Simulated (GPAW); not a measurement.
# OH/Cu(111): work function by functional and basis

Wanted: work functions and dipole of OH/Cu(111), with the cost of each level.

Method: GPAW, PAW setups; slab in vacuum, relaxation, in the first sound run; inputs show where later runs differ, in GPAW 26.7.0.

This is a report of a sequence of runs, with most program output left out.

### Step 1. Set-up

The cell holds 6 atoms: 4 Cu, 1 O and 1 H. Its edges and angles: a = 2.553 Å, b = 2.553 Å, c = 26.555 Å, α = 90.0°, β = 90.0°, γ = 60.0°. Vacuum lies along c.

### Step 2. Relaxation

The atoms are relaxed first, since the surface dipole, and with it the work function, follows the positions of the outer layers. The lowest 2 atoms are held at bulk positions and keep their forces.

run.py reads:

```python
import json
import numpy as np
from ase import Atoms
from ase.constraints import FixAtoms
from ase.optimize import BFGS
from gpaw import GPAW, PW

slab = Atoms(
    ['Cu', 'Cu', 'Cu', 'Cu', 'O', 'H'],
    positions=[
        [0.00000, 0.00000, 9.00000],
        [1.27633, 0.73689, 11.08423],
        [2.55266, 1.47378, 13.16847],
        [0.00000, 0.00000, 15.25270],
        [1.27633, 0.73689, 16.57497],
        [1.27633, 0.73689, 17.55497]],
    cell=[[2.55266, 0.0, 0.0], [1.27633, 2.21066, 0.0], [0.0, 0.0, 26.55497]],
    pbc=[True, True, False])

slab.calc = GPAW(mode=PW(500), xc='PBE', kpts={'size': (14, 14, 1), 'gamma': True},
                 occupations={'name': 'fermi-dirac', 'width': 0.1}, nbands='160%',
                 convergence={'density': 1e-05}, maxiter=200,
                 poissonsolver={'dipolelayer': 'xy'},
                 symmetry={'tolerance': 1e-3, 'extra_ids': [1, 1, 0, 0, 0, 0]}, txt='slab.txt')
result = {}
slab.set_constraint(FixAtoms([0, 1]))
path = []
opt = BFGS(slab, maxstep=0.2)
opt.attach(lambda: path.append((slab.get_potential_energy(), slab.positions.tolist(), slab.get_forces().tolist())))
result['relaxed'] = bool(opt.run(fmax=0.03, steps=40))
result['path'] = path
energy = slab.get_potential_energy()
fermi = slab.calc.get_fermi_level()
v = slab.calc.get_electrostatic_potential().mean((0, 1)) - fermi
n = slab.calc.get_pseudo_density().mean((0, 1))
L = slab.cell[2, 2]
z = np.arange(len(v)) * L / len(v)
low, high = slab.positions[:, 2].min(), slab.positions[:, 2].max()
below, above = np.interp([low - 6.8, high + 6.8], z, v)
slopes = [np.interp(x, z, np.gradient(v, z)) for x in (low - 6.8, high + 6.8)]
eps = np.array([[slab.calc.get_eigenvalues(k, s) for k in range(len(slab.calc.get_ibz_k_points()))]
                for s in range(slab.calc.get_number_of_spins())]) - fermi
top, bottom = eps[eps < 0].max(), eps[eps > 0].min()
dipole = slab.get_dipole_moment()[2]
print(f'energy {energy:.4f} eV, Fermi level {fermi:.4f} eV, dipole {dipole:.5f} e A')
print(f'potential 6.8 A off the faces, from the Fermi level: lower {below:.4f} eV, upper {above:.4f} eV')
print(f'slope of the potential there: lower {slopes[0]:.5f}, upper {slopes[1]:.5f} eV/A')
print(f'nearest levels on the mesh: {top:.4f} and {bottom:.4f} eV')
print('magnetic moment', round(slab.get_magnetic_moment(), 3))
result.update(energy=energy, fermi=fermi, dipole=dipole, below=below, above=above, slopes=slopes, edges=[top, bottom],
              z=z.tolist(), v=v.tolist(), n=n.tolist(), positions=slab.positions.tolist(),
              forces=slab.get_forces(apply_constraint=False).tolist(), moments=slab.get_magnetic_moments().tolist())
json.dump(result, open('result.json', 'w'))
```

Started as:

```sh
OMP_NUM_THREADS=1 OPENBLAS_NUM_THREADS=1 python run.py
```

It took 25 min on 1 thread of Arm Neoverse V1, shared host; peak memory 0.26 GiB.

This run has no spin polarisation, although Cu can carry a moment.

Step by step:

| step | energy less that of the first step (eV) | largest force (eV/Å) |
| --- | --- | --- |
| 1 | 0.0000 | 0.9176 |
| 2 | -0.0096 | 0.5284 |
| 3 | -0.0146 | 0.3578 |
| 4 | -0.0185 | 0.0716 |
| 5 | -0.0188 | 0.0767 |
| 6 | -0.0199 | 0.1220 |
| 7 | -0.0204 | 0.1022 |
| 8 | -0.0209 | 0.1104 |
| 9 | -0.0213 | 0.1354 |
| 10 | -0.0220 | 0.1495 |
| 11 | -0.0232 | 0.1357 |
| 12 | -0.0245 | 0.0963 |
| 13 | -0.0251 | 0.0432 |
| 14 | -0.0252 | 0.0054 |

The atoms that moved most (Å):

| atom | dx | dy | dz | length |
| --- | --- | --- | --- | --- |
| O5 | 0.000 | 0.000 | 0.098 | 0.098 |
| H6 | 0.000 | 0.000 | 0.092 | 0.092 |
| Cu4 | 0.000 | 0.000 | 0.032 | 0.032 |
| Cu3 | 0.000 | 0.000 | 0.029 | 0.029 |

Final coordinates:

```xyz
6
Lattice="2.5527 0.0000 0.0000 1.2763 2.2107 0.0000 0.0000 0.0000 26.5550" Properties=species:S:1:pos:R:3
Cu    0.0000    0.0000    9.0000
Cu    1.2763    0.7369   11.0842
Cu    2.5527    1.4738   13.1978
Cu    0.0000    0.0000   15.2851
O     1.2763    0.7369   16.6731
H     1.2763    0.7369   17.6467
```

This step gave:

```yaml
dipole_along_the_normal: 0.07228 e·Å
levels_nearest_the_fermi_level_on_the_mesh: -0.006711, 0.01006 eV from the Fermi level
upper_work_function: 2.502 eV
lower_work_function: 4.827 eV
```

The electrostatic potential energy of an electron (without an applied field's), less the Fermi level, planar mean oscillates, so the rows of the table below give means over windows of 1 Å about each position, cut where the curve ends. Its maxima inside the range that stand out by 2 % of the span (Å: eV): 0.5: 4.83, 10.1: 0.0173, 12.1: 0.209, 14.2: 0.128, 16.1: -2.33, 17.4: 0.771. Its minima: 9.0: -18.9, 11.1: -19.1, 13.2: -19.1, 15.3: -19.4, 16.7: -12.7, 17.6: -0.961.

The electrostatic potential energy of an electron (without an applied field's), less the Fermi level, planar mean by z; means over each step:

z (Å), electrostatic potential energy of an electron (without an applied field's), less the Fermi level, planar mean (eV) and a bar from the least value:
```
        0        4.4 #############################
        1        4.8 ##############################
        2        4.8 ##############################
        3        4.8 ##############################
        4        4.8 ##############################
        5        4.8 ##############################
        6        4.8 ##############################
        7        4.5 #############################
        8        0.5 #######################
        9      -14.0 
       10       -2.0 ###################
       11      -14.1 
       12       -2.2 ###################
       13      -13.1 #
       14       -3.4 #################
       15      -12.3 ###
       16       -6.7 ############
       17       -5.0 ##############
       18        0.6 #######################
       19        2.3 ##########################
       20        2.5 ##########################
       21        2.5 ##########################
       22        2.5 ##########################
       23        2.5 ##########################
       24        2.5 ##########################
       25        2.5 ##########################
       26        2.6 ###########################
```

The pseudo valence density, planar mean oscillates, so the rows of the table below give means over windows of 2.09 Å about each position, cut where the curve ends. Its maxima inside the range that stand out by 2 % of the span (Å: e/Å³): 8.9: 2.31, 11.0: 2.32, 13.3: 2.32, 15.4: 2.33, 16.7: 1.29. Its minima: 10.1: 0.240, 12.1: 0.233, 14.2: 0.246, 15.9: 0.493.

The pseudo valence density, planar mean by z; means over each step:

| z (Å) | pseudo valence density, planar mean (e/Å³) |
| --- | --- |
| 3.13 | 0 |
| 5.22 | 2.7e-4 |
| 7.31 | 0.0624 |
| 9.40 | 0.930 |
| 11.49 | 0.928 |
| 13.58 | 0.934 |
| 15.67 | 1.15 |
| 17.77 | 0.314 |
| 19.85 | 0.00139 |
| 21.95 | 1.7e-5 |

The relaxation lowered the energy of the cell by 0.0252 eV (energies extrapolated to zero smearing; the optimiser's log prints free energies). The largest force left on a free atom is 0.0054 eV/Å.

### Step 3. Plane waves, PBE

With the geometry fixed, the planar mean of the potential gives the vacuum level on each side.

This step: GPAW, PAW setups; slab in vacuum (GPAW 26.7.0).

run.py: that of step 2 with these lines changed.

```diff
@@ -3,4 +3,2 @@
 from ase import Atoms
-from ase.constraints import FixAtoms
-from ase.optimize import BFGS
 from gpaw import GPAW, PW
@@ -12,6 +10,6 @@
         [1.27633, 0.73689, 11.08423],
-        [2.55266, 1.47378, 13.16847],
-        [0.00000, 0.00000, 15.25270],
-        [1.27633, 0.73689, 16.57497],
-        [1.27633, 0.73689, 17.55497]],
+        [2.55266, 1.47378, 13.19782],
+        [0.00000, 0.00000, 15.28514],
+        [1.27633, 0.73689, 16.67309],
+        [1.27633, 0.73689, 17.64670]],
     cell=[[2.55266, 0.0, 0.0], [1.27633, 2.21066, 0.0], [0.0, 0.0, 26.55497]],
@@ -23,10 +21,4 @@
                  poissonsolver={'dipolelayer': 'xy'},
-                 symmetry={'tolerance': 1e-3, 'extra_ids': [1, 1, 0, 0, 0, 0]}, txt='slab.txt')
+                 symmetry={'tolerance': 1e-3}, txt='slab.txt')
 result = {}
-slab.set_constraint(FixAtoms([0, 1]))
-path = []
-opt = BFGS(slab, maxstep=0.2)
-opt.attach(lambda: path.append((slab.get_potential_energy(), slab.positions.tolist(), slab.get_forces().tolist())))
-result['relaxed'] = bool(opt.run(fmax=0.03, steps=40))
-result['path'] = path
 energy = slab.get_potential_energy()
```

The job ended after 3.6 min (1 thread; peak memory 0.25 GiB).

Numbers from this step:

```
dipole along the normal                    : 0.07229 e·Å
levels nearest the Fermi level on the mesh : -0.006690, 0.01005 eV from the Fermi level
upper work function                        : 2.503 eV
```

The electrostatic potential energy of an electron (without an applied field's), less the Fermi level, planar mean oscillates, so the rows of the table below give means over windows of 1 Å about each position, cut where the curve ends. Its maxima inside the range that stand out by 2 % of the span (Å: eV): 0.5: 4.83, 10.1: 0.0173, 12.1: 0.209, 14.2: 0.128, 16.1: -2.33, 17.4: 0.771. Its minima: 9.0: -18.9, 11.1: -19.1, 13.2: -19.1, 15.3: -19.4, 16.7: -12.7, 17.6: -0.961.

Electrostatic potential energy of an electron (without an applied field's), less the Fermi level, planar mean against z; means over each step:

| z (Å) | electrostatic potential energy of an electron (without an applied field's), less the Fermi level, planar mean (eV) |
| --- | --- |
| 0 | 4.39 |
| 1 | 4.83 |
| 2 | 4.83 |
| 3 | 4.83 |
| 4 | 4.82 |
| 5 | 4.82 |
| 6 | 4.80 |
| 7 | 4.50 |
| 8 | 0.537 |
| 9 | -14.0 |
| 10 | -2.03 |
| 11 | -14.1 |
| 12 | -2.25 |
| 13 | -13.1 |
| 14 | -3.36 |
| 15 | -12.3 |
| 16 | -6.68 |
| 17 | -5.04 |
| 18 | 0.610 |
| 19 | 2.32 |
| 20 | 2.48 |
| 21 | 2.50 |
| 22 | 2.50 |
| 23 | 2.50 |
| 24 | 2.50 |
| 25 | 2.50 |
| 26 | 2.63 |

Table of pseudo valence density, planar mean by z:

| z (Å) | pseudo valence density, planar mean (e/Å³) |
| --- | --- |
| 5.5 | 2.0e-4 |
| 6.0 | 7.1e-4 |
| 6.5 | 0.00255 |
| 7.0 | 0.00907 |
| 7.5 | 0.0336 |
| 8.0 | 0.126 |
| 8.5 | 0.621 |
| 9.0 | 2.28 |
| 9.5 | 0.635 |
| 10.0 | 0.249 |
| 10.5 | 0.503 |
| 11.0 | 2.31 |
| 11.5 | 0.905 |
| 12.0 | 0.257 |
| 12.5 | 0.356 |
| 13.0 | 1.81 |
| 13.5 | 1.35 |
| 14.0 | 0.305 |
| 14.5 | 0.319 |
| 15.0 | 1.39 |
| 15.5 | 1.72 |
| 16.0 | 0.516 |
| 16.5 | 1.16 |
| 17.0 | 0.809 |
| 17.5 | 0.290 |
| 18.0 | 0.0838 |
| 18.5 | 0.0178 |
| 19.0 | 0.00429 |
| 19.5 | 0.00128 |
| 20.0 | 4.3e-4 |
| 20.5 | 1.5e-4 |

Force by atom:

| atom | x (eV/Å) | y (eV/Å) | z (eV/Å) | size |
| --- | --- | --- | --- | --- |
| Cu1 | 0.0000 | 0.0000 | -0.0632 | 0.0632 |
| Cu2 | 0.0000 | 0.0000 | 0.0668 | 0.0668 |
| Cu3 | 0.0000 | 0.0000 | -0.0001 | 0.0001 |
| Cu4 | 0.0000 | 0.0000 | -0.0060 | 0.0060 |
| O5 | 0.0000 | 0.0000 | 0.0006 | 0.0006 |
| H6 | 0.0000 | 0.0000 | 0.0034 | 0.0034 |

The potential is flat to 0.001 eV/Å where it is read, so the vacuum is wide enough.

### Step 4. Self-consistent run: xc = "revPBE"

The same geometry under revPBE, to see how far the functional moves the levels against the vacuum.

run.py: that of step 3 with these lines changed.

```diff
@@ -17,3 +17,3 @@
 
-slab.calc = GPAW(mode=PW(500), xc='PBE', kpts={'size': (14, 14, 1), 'gamma': True},
+slab.calc = GPAW(mode=PW(500), xc='revPBE', kpts={'size': (14, 14, 1), 'gamma': True},
                  occupations={'name': 'fermi-dirac', 'width': 0.1}, nbands='160%',
```

The job ended after 3.4 min (1 thread; peak memory 0.25 GiB).

This step gave:

- dipole along the normal: 0.07190 e·Å
- levels nearest the Fermi level on the mesh: -0.006728, 0.01111 eV from the Fermi level
- upper work function: 2.365 eV
- lower work function: 4.677 eV

Electrostatic potential energy of an electron (without an applied field's), less the Fermi level, planar mean against z:

| z (Å) | electrostatic potential energy of an electron (without an applied field's), less the Fermi level, planar mean (eV) |
| --- | --- |
| 0.0 | 3.52 |
| 0.5 | 4.68 |
| 1.0 | 4.68 |
| 1.5 | 4.68 |
| 2.0 | 4.68 |
| 2.5 | 4.68 |
| 3.0 | 4.68 |
| 3.5 | 4.68 |
| 4.0 | 4.67 |
| 4.5 | 4.67 |
| 5.0 | 4.67 |
| 5.5 | 4.67 |
| 6.0 | 4.65 |
| 6.5 | 4.60 |
| 7.0 | 4.42 |
| 7.5 | 3.78 |
| 8.0 | 1.43 |
| 8.5 | -7.12 |
| 9.0 | -18.9 |
| 9.5 | -7.16 |
| 10.0 | -0.173 |
| 10.5 | -5.27 |
| 11.0 | -18.7 |
| 11.5 | -9.82 |
| 12.0 | -0.384 |
| 12.5 | -2.85 |
| 13.0 | -16.4 |
| 13.5 | -13.3 |
| 14.0 | -1.35 |
| 14.5 | -1.58 |
| 15.0 | -14.1 |
| 15.5 | -16.3 |
| 16.0 | -3.40 |
| 16.5 | -9.54 |
| 17.0 | -3.83 |
| 17.5 | -0.179 |
| 18.0 | 0.649 |
| 18.5 | 1.90 |
| 19.0 | 2.21 |
| 19.5 | 2.31 |
| 20.0 | 2.34 |
| 20.5 | 2.36 |
| 21.0 | 2.36 |
| 21.5 | 2.36 |
| 22.0 | 2.37 |
| 22.5 | 2.37 |
| 23.0 | 2.37 |
| 23.5 | 2.37 |
| 24.0 | 2.37 |
| 24.5 | 2.37 |
| 25.0 | 2.37 |
| 25.5 | 2.37 |
| 26.0 | 2.36 |

Pseudo valence density, planar mean against z:

| z (Å) | pseudo valence density, planar mean (e/Å³) |
| --- | --- |
| 5.5 | 2.0e-4 |
| 6.0 | 7.1e-4 |
| 6.5 | 0.00251 |
| 7.0 | 0.00895 |
| 7.5 | 0.0335 |
| 8.0 | 0.126 |
| 8.5 | 0.621 |
| 9.0 | 2.28 |
| 9.5 | 0.635 |
| 10.0 | 0.249 |
| 10.5 | 0.503 |
| 11.0 | 2.31 |
| 11.5 | 0.905 |
| 12.0 | 0.256 |
| 12.5 | 0.356 |
| 13.0 | 1.81 |
| 13.5 | 1.35 |
| 14.0 | 0.304 |
| 14.5 | 0.318 |
| 15.0 | 1.39 |
| 15.5 | 1.72 |
| 16.0 | 0.515 |
| 16.5 | 1.16 |
| 17.0 | 0.809 |
| 17.5 | 0.290 |
| 18.0 | 0.0838 |
| 18.5 | 0.0174 |
| 19.0 | 0.00414 |
| 19.5 | 0.00124 |
| 20.0 | 4.3e-4 |
| 20.5 | 1.6e-4 |

Force by atom:

| atom | x (eV/Å) | y (eV/Å) | z (eV/Å) | size |
| --- | --- | --- | --- | --- |
| Cu1 | 0.000 | 0.000 | -0.198 | 0.198 |
| Cu2 | 0.000 | 0.000 | 0.071 | 0.071 |
| Cu3 | 0.000 | 0.000 | -0.005 | 0.005 |
| Cu4 | 0.000 | 0.000 | -0.109 | 0.109 |
| O5 | 0.000 | 0.000 | 0.274 | 0.274 |
| H6 | 0.000 | 0.000 | -0.032 | 0.032 |

The upper face's work function is 2.365 eV, against 2.503 eV in the first plane-wave PBE run at this geometry.

### Step 5. Self-consistent run: xc = "RPBE"

The same geometry under RPBE, to see how far the functional moves the levels against the vacuum.

run.py: that of step 4 with these lines changed.

```diff
@@ -17,3 +17,3 @@
 
-slab.calc = GPAW(mode=PW(500), xc='revPBE', kpts={'size': (14, 14, 1), 'gamma': True},
+slab.calc = GPAW(mode=PW(500), xc='RPBE', kpts={'size': (14, 14, 1), 'gamma': True},
                  occupations={'name': 'fermi-dirac', 'width': 0.1}, nbands='160%',
```

Run time: 6.1 min. Hardware: 1 thread; peak memory 0.25 GiB.

This step gave:

- dipole along the normal: 0.07035 e·Å
- levels nearest the Fermi level on the mesh: -0.006690, 0.01128 eV from the Fermi level
- upper work function: 2.390 eV
- lower work function: 4.652 eV

The upper face's work function is 2.390 eV, against 2.503 eV in the first plane-wave PBE run at this geometry.

### Step 6. OptPBE vdW: xc = "optPBE-vdW"

The same geometry under optPBE-vdW, to see how far the functional moves the levels against the vacuum (the van der Waals functionals take revPBE setups).

run.py: that of step 5 with these lines changed.

```diff
@@ -17,3 +17,3 @@
 
-slab.calc = GPAW(mode=PW(500), xc='RPBE', kpts={'size': (14, 14, 1), 'gamma': True},
+slab.calc = GPAW(mode=PW(500), xc='optPBE-vdW', kpts={'size': (14, 14, 1), 'gamma': True},
                  occupations={'name': 'fermi-dirac', 'width': 0.1}, nbands='160%',
```

It took 3.9 min on 1 thread; peak memory 0.39 GiB.

This step gave:

```
dipole along the normal                    : 0.06488 e·Å
levels nearest the Fermi level on the mesh : -3.10e-5, 0.01400 eV from the Fermi level
upper work function                        : 2.882 eV
lower work function                        : 4.969 eV
```

The electrostatic potential energy of an electron (without an applied field's), less the Fermi level, planar mean by z:

| z (Å) | electrostatic potential energy of an electron (without an applied field's), less the Fermi level, planar mean (eV) |
| --- | --- |
| 0.0 | 3.93 |
| 0.5 | 4.97 |
| 1.0 | 4.97 |
| 1.5 | 4.97 |
| 2.0 | 4.97 |
| 2.5 | 4.97 |
| 3.0 | 4.97 |
| 3.5 | 4.97 |
| 4.0 | 4.97 |
| 4.5 | 4.97 |
| 5.0 | 4.96 |
| 5.5 | 4.96 |
| 6.0 | 4.93 |
| 6.5 | 4.87 |
| 7.0 | 4.66 |
| 7.5 | 3.97 |
| 8.0 | 1.56 |
| 8.5 | -6.99 |
| 9.0 | -18.8 |
| 9.5 | -7.10 |
| 10.0 | -0.196 |
| 10.5 | -5.23 |
| 11.0 | -18.5 |
| 11.5 | -9.72 |
| 12.0 | -0.397 |
| 12.5 | -2.82 |
| 13.0 | -16.2 |
| 13.5 | -13.2 |
| 14.0 | -1.33 |
| 14.5 | -1.55 |
| 15.0 | -13.9 |
| 15.5 | -16.1 |
| 16.0 | -3.21 |
| 16.5 | -9.29 |
| 17.0 | -3.56 |
| 17.5 | 0.127 |
| 18.0 | 1.04 |
| 18.5 | 2.35 |
| 19.0 | 2.70 |
| 19.5 | 2.81 |
| 20.0 | 2.85 |
| 20.5 | 2.87 |
| 21.0 | 2.88 |
| 21.5 | 2.88 |
| 22.0 | 2.88 |
| 22.5 | 2.88 |
| 23.0 | 2.88 |
| 23.5 | 2.88 |
| 24.0 | 2.88 |
| 24.5 | 2.88 |
| 25.0 | 2.88 |
| 25.5 | 2.88 |
| 26.0 | 2.88 |

The upper face's work function is 2.882 eV, against 2.503 eV in the first plane-wave PBE run at this geometry.

### Step 7. Self-consistent run: xc = "LDA"

The same geometry under LDA, to see how far the functional moves the levels against the vacuum.

run.py: that of step 6 with these lines changed.

```diff
@@ -17,3 +17,3 @@
 
-slab.calc = GPAW(mode=PW(500), xc='optPBE-vdW', kpts={'size': (14, 14, 1), 'gamma': True},
+slab.calc = GPAW(mode=PW(500), xc='LDA', kpts={'size': (14, 14, 1), 'gamma': True},
                  occupations={'name': 'fermi-dirac', 'width': 0.1}, nbands='160%',
```

It took 3.3 min on 1 thread; peak memory 0.25 GiB.

Numbers from this step:

```
dipole along the normal                    : 0.07602 e·Å
levels nearest the Fermi level on the mesh : -0.01315, 0.006784 eV from the Fermi level
upper work function                        : 2.746 eV
lower work function                        : 5.190 eV
```

Electrostatic potential energy of an electron (without an applied field's), less the Fermi level, planar mean against z:

| z (Å) | electrostatic potential energy of an electron (without an applied field's), less the Fermi level, planar mean (eV) |
| --- | --- |
| 0.0 | 3.97 |
| 0.5 | 5.19 |
| 1.0 | 5.19 |
| 1.5 | 5.19 |
| 2.0 | 5.19 |
| 2.5 | 5.19 |
| 3.0 | 5.19 |
| 3.5 | 5.19 |
| 4.0 | 5.19 |
| 4.5 | 5.19 |
| 5.0 | 5.18 |
| 5.5 | 5.18 |
| 6.0 | 5.17 |
| 6.5 | 5.12 |
| 7.0 | 4.95 |
| 7.5 | 4.31 |
| 8.0 | 1.97 |
| 8.5 | -6.59 |
| 9.0 | -18.5 |
| 9.5 | -6.59 |
| 10.0 | 0.427 |
| 10.5 | -4.69 |
| 11.0 | -18.2 |
| 11.5 | -9.26 |
| 12.0 | 0.205 |
| 12.5 | -2.26 |
| 13.0 | -15.9 |
| 13.5 | -12.8 |
| 14.0 | -0.764 |
| 14.5 | -0.994 |
| 15.0 | -13.5 |
| 15.5 | -15.7 |
| 16.0 | -2.83 |
| 16.5 | -9.18 |
| 17.0 | -3.49 |
| 17.5 | 0.121 |
| 18.0 | 0.964 |
| 18.5 | 2.26 |
| 19.0 | 2.60 |
| 19.5 | 2.69 |
| 20.0 | 2.73 |
| 20.5 | 2.74 |
| 21.0 | 2.74 |
| 21.5 | 2.75 |
| 22.0 | 2.75 |
| 22.5 | 2.75 |
| 23.0 | 2.75 |
| 23.5 | 2.75 |
| 24.0 | 2.75 |
| 24.5 | 2.75 |
| 25.0 | 2.75 |
| 25.5 | 2.75 |
| 26.0 | 2.75 |

The upper face's work function is 2.746 eV, against 2.503 eV in the first plane-wave PBE run at this geometry.

(Part 1 of 2 ends here.)

[Logs are printed without paths, hosts, clocks, repeated set-up lines and the standing remarks that a program may print on its own settings, such as how far it seeks lower states.]

[Hosts, paths, dates, database ids (printed as entryN), source tags and the programs' standing remarks are cut or masked in the printed files.]
